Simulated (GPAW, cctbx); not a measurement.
## Bonding in Ti2Mn as X-rays see it

Aim: compute the bonding part of the density of Ti2Mn, find which reflections carry it, and see how it biases an ordinary refinement.

The cell comes from substitution in a known structure type and wasn't matched to any measured phase. All numbers below are calculated.

### 1. Find the equilibrium geometry

The density hangs on the geometry, so cell and atoms are relaxed first, with the symmetry held. The cutoff is set higher than for the density because stress converges slowly with plane waves.

Settings: GPAW 26.7.0, PBE, 570 eV, 5×5×5 k-points, Fermi–Dirac width 0.1 eV, spin-polarised, BFGS to 0.03 eV/Å.

```text
cell
1.0
    -2.895000000    2.895000000    2.403000000
     2.895000000   -2.895000000    2.403000000
     2.895000000    2.895000000   -2.403000000
Mn Ti
2 4
Direct
0.750000000 0.750000000 0.000000000
0.250000000 0.250000000 0.000000000
0.831900000 0.668100000 0.500000000
0.331900000 0.831900000 0.163800000
0.168100000 0.331900000 0.500000000
0.668100000 0.168100000 0.836200000
```

```console
$ OMP_NUM_THREADS=1 mpirun -n 4 gpaw python run.py > gpaw.log
```

```text
BFGS:    0      -45.714885        2.337697
BFGS:    1      -45.891314        2.025477
BFGS:    2      -46.384044        0.752892
BFGS:    3      -46.474028        0.348232
...
BFGS:   12      -46.558418        0.317092
BFGS:   13      -46.575937        0.054459
BFGS:   14      -46.577635        0.011137
cell  4.9287 4.9287 4.9287  106.91 106.91 114.72
volume 91.580 A^3, largest force 0.002 eV/A, largest stress 0.12 GPa
```

The cell moved far, while the k-mesh and basis were chosen for the start, so the final shape may be somewhat biased.

After 14 steps the volume has changed by +13.7 % and the energy by -0.863 eV; the largest stress left is 0.12 GPa. It took 9.1 min on 4 cores of Arm Neoverse V2 (shared host), peak memory 1.4 GiB.

Relaxed structure: I4/mcm (no. 140), a = 5.8694 Å, b = 5.8694 Å, c = 5.3167 Å, α = 90.00°, β = 90.00°, γ = 90.00°.

```
atom  mult.       x       y    z
 Mn1      4       0       0  3/4
 Ti1      8  0.1749  0.3251  1/2
```

### 2. The all-electron density

X-rays see the whole electron density, so the PAW density is rebuilt with its core regions. Subtracting spherical free atoms from the same code cancels the cores and leaves the deformation density Δρ, the part due to bonding.

Settings: PBE, 450 eV, 6×6×6 k-points, Fermi–Dirac width 0.1 eV, spin-polarised; primitive cell of 6 atoms.

```console
$ OMP_NUM_THREADS=1 mpirun -n 4 gpaw python run.py > gpaw.log
```

```text
|iter:   1|       0s |  -48.068499 | +0.33 |       |  +8.0231|
|iter:   2|       3s |  -45.938475 | -1.11 | -0.78 |  +7.7478|
|iter:   3|       6s |  -45.322183 | -1.29 | -0.96 |  +7.0799|
...
|iter:  24|      73s |  -46.341819c| -5.99 | -4.38c|  +0.0005|
|iter:  25|      76s |  -46.341819c| -7.33 | -4.83c|  -0.0000|
|iter:  26|      78s |  -46.341819c| -7.57c| -5.18c|  -0.0000|
```

```text
grid (50, 50, 50)  electrons 138.000  moved by bonding 1.254 e
deformation density beyond 0.5 A of the nuclei: max 0.155, min -0.201 e/A^3
atom        x       y       z   Voronoi charge  moment
Mn1    0.7500  0.7500  0.0000     -0.285       0.00
Mn2    0.2500  0.2500  0.0000     -0.285       0.00
Ti3    0.8251  0.6749  0.5000      0.143      -0.00
Ti4    0.3251  0.8251  0.1502      0.143      -0.00
Ti5    0.1749  0.3251  0.5000      0.143      -0.00
Ti6    0.6749  0.1749  0.8498      0.143      -0.00
mean inner potential of superposed free atoms 24.890 V
total magnetic moment -0.000 muB
```

Deformation density in a plane through the shortest contact of the Mn atom at the origin, in 0.01 e/Å³ (clipped at ±99); x from -1.6 to 4.1 Å, y from 2.4 down to -2.4 Å:

```text
  0   0   0   1   1   1   2   2   2   1  -2  -6   0  -6  -1   1
 -2  -1   0   1   1   0   0   1   1   0  -1  -2   0  -3  -4  -1
 -6  -2   1   2   2   2   1   1   1   0   0   0   0  -1  -1   0
  4   1   2   3   4   4   3   2   1  -1  -1   0   0   0   0   1
 -1   3   3   0   2   3   3   3   1  -2  -5   0  -1  -2   0   1
  0   4   3   1   .  -3  -1   3   2   0  -3   .  -4  -4   0   2
  2   4   3  10   .   .   5   4   3   1   .   .  10   0   1   3
  2   3   0  -3   .  -8   3   4   2  -5  -3   .  -4   2   3   2
  0   2   3   2   4  -1   2   3   2  -2  -3  -4  -3   2   4   3
 -3   1   2   4   4   3   3   2   1   0  -1  -1   1   3   4   8
 -8  -4  -1   2   2   1   0  -2  -1   0   0   0   1   3   3  -2
 -5  -4  -2   0  -2  -4  -5  -4  -2   0   0  -1  -1   1   3   2
  1   1   2   1  -2  -5  -8  -4  -1   0   0  -2  -4  -1   2   3
```

Atoms in or within 0.15 Å of the plane: Mn (0.0, 0.0), Ti (2.5, 0.0) Å. Dots mark points within about 0.45 Å of a nucleus; large values next to them are atomic features.

Mn gains most (-0.28 e) and Ti loses most (+0.14 e), as electronegativity suggests. Along the shortest contact from the Mn atom at the map's origin, Mn–Ti at 2.54 Å, Δρ is +0.03 e/Å³ at the midpoint; the highest value on the line, +0.10, lies at the edge of the range, 0.5 Å from Mn, and is an atomic rather than a bond feature: little piles up between the atoms. At the midpoints of other shortest contacts it is +0.04 (Mn–Mn, 2.66 Å) and +0.01 (Ti–Ti, 2.90 Å) e/Å³. Point values carry grid noise of about 0.01 e/Å³. The moments given at the start die out. The run needed 26 iterations, 91 s.

### 3. Structure factors

The Fourier components of Δρ, added to those of the free atoms, give the static X-ray structure factors; the Mott–Bethe relation turns them into the Fourier components V of the potential that fast electrons feel.

```text
static structure factors of the conventional cell: F in electrons, V (Mott-Bethe) in volts
   h  k  l      d  |F| table  |F| free   |F| DFT   change   |V| free  |V| DFT  change %
   1  1  0  4.1503    56.529    56.577    57.740    1.163     3.035    2.534    -16.5
   2  0  0  2.9347     0.508     0.508     1.014    0.505     0.807    0.916     13.5
   0  0  2  2.6583    53.611    53.481    52.811   -0.671     3.982    4.101      3.0
   2  1  1  2.3537    90.425    90.115    89.589   -0.525     5.108    5.180      1.4
   1  1  2  2.2385    98.320    97.855    97.398   -0.456     4.831    4.889      1.2
   2  2  0  2.0751   111.458   110.949   110.015   -0.934     5.346    5.446      1.9
   2  0  2  1.9702   136.845   136.290   135.500   -0.789     6.503    6.580      1.2
   3  1  0  1.8561   117.395   116.938   116.161   -0.777     5.356    5.423      1.3
   2  2  2  1.6358    26.604    26.388    26.201   -0.187     0.874    0.887      1.4
   3  2  1  1.5566    12.641    12.633    12.664    0.031     0.567    0.565     -0.3
   3  1  2  1.5218    15.013    14.837    14.663   -0.174     0.353    0.364      2.9
   2  1  3  1.4688    70.288    70.285    70.347    0.063     3.060    3.056     -0.1
   4  0  0  1.4673    28.061    27.900    27.417   -0.483     0.927    0.953      2.8
   3  3  0  1.3834    35.135    35.298    35.470    0.172     1.749    1.741     -0.5
```

The largest X-ray change is +1.16 e on 110, 2.1 % of |F|. For electrons V goes as (Z − F)/g², so a change of F counts against Z − F, which is small at low angle and wherever the atoms' terms cancel: |V| of 110 moves by -16.5 % (3.04 to 2.53 V) against +2.1 % in |F|. The last three rows still change by up to 0.48 e; the table stops while the angles are still low. The tabulated Hartree–Fock atoms differ from the free DFT atoms by up to 0.56 e, so the choice of reference atom matters too.

### 4. The functional ladder

The same geometry is run with other functionals, to see whether the bonding signal is larger than the spread between approximations. Free atoms are LDA for LDA and PBE otherwise; meta-GGAs and hybrids keep PBE cores. Any other changed setting is in the row's label.

| run | ΔF 110 (e) | ΔF 220 (e) | ΔF 202 (e) | q(Mn) (e) | moved (e) | time |
| --- | --- | --- | --- | --- | --- | --- |
| PBE | +1.163 | -0.934 | -0.789 | -0.285 | 1.254 | 91 s |
| LDA | +1.170 | -0.871 | -0.755 | -0.285 | 1.194 | 61 s |
| r2SCAN | +1.113 | -0.857 | -0.833 | -0.284 | 1.296 | 3.7 min |

At the base's settings ΔF(110) spans +1.113 to +1.170 e, a spread of 5 % of the PBE value; over the three listed reflections the spread is at most 10 %, so sign and size hold across the functionals. The magnetic state differs between the runs (cell moments PBE 0.00, LDA 0.00, r2SCAN 0.83 μB), and that enters the spread. Times are from shared hosts.

### 5. Refining ordinary atoms against data with bonding

Routine crystallography fits spherical atoms. To see the bias, intensities are simulated from tabulated atoms plus the DFT change ΔF, so that bonding alone can misfit (2870 reflections of the full sphere, merged to the counts below, to 0.5 Å, 1.5 % proportional noise plus counting noise, assumed isotropic U as listed, Δρ smeared by the mean U) and refined with cctbx over different ranges.

```
                    range  data      R1  GooF  U Mn1 (true 0.0085)  U Ti1 (true 0.0089)  largest shift (Å)  Δρ max, min (e/Å³)
                 all data   227  0.0046  1.20               0.0085               0.0089             0.0001         0.11, -0.17
 low resolution, d > 0.84    54  0.0044  1.46               0.0084               0.0087             0.0004         0.08, -0.10
     high order, d < 0.75   154  0.0046  1.04               0.0084               0.0088             0.0000         0.08, -0.11
occupancies free, d > 0.7    88  0.0045  1.45               0.0085               0.0088             0.0002         0.09, -0.13
```

With all data GooF is 1.20, diluted by the many high-angle data; the misfit shows at low resolution; the top residual peak, near noise level, lies 1.22 Å from Mn and 1.70 Å from Ti. No U is off by more than 3 s.u. at low resolution. With Mn1 held at 1 and the scale free, the other occupancies refine to Ti1 1.000(0.002), within three s.u. of full.

### 6. Answer

Bonding moves 1.25 e in the primitive cell of Ti2Mn and changes the structure factors of the conventional cell in the table above by at most 1.16 e (110, 2.1 %). The shortest bond, Mn–Ti, has Δρ = +0.03 e/Å³ at its midpoint. At the base's settings ΔF(110) spans +1.113 to +1.170 e, a spread of 5 % of the PBE value; over the three listed reflections the spread is at most 10 %, so sign and size hold across the functionals. With all data GooF is 1.20, diluted by the many high-angle data. Limits: static density, frozen cores, no spin–orbit coupling.

[Outputs are excerpts: Python notices, other lines and further rows are left out; steps that failed or that the build refused (PBEsol, TPSS) are not shown.]

[Logs are printed without paths, hosts, clocks, repeated set-up lines and the standing remarks that a program may print on its own settings, such as how far it seeks lower states.]
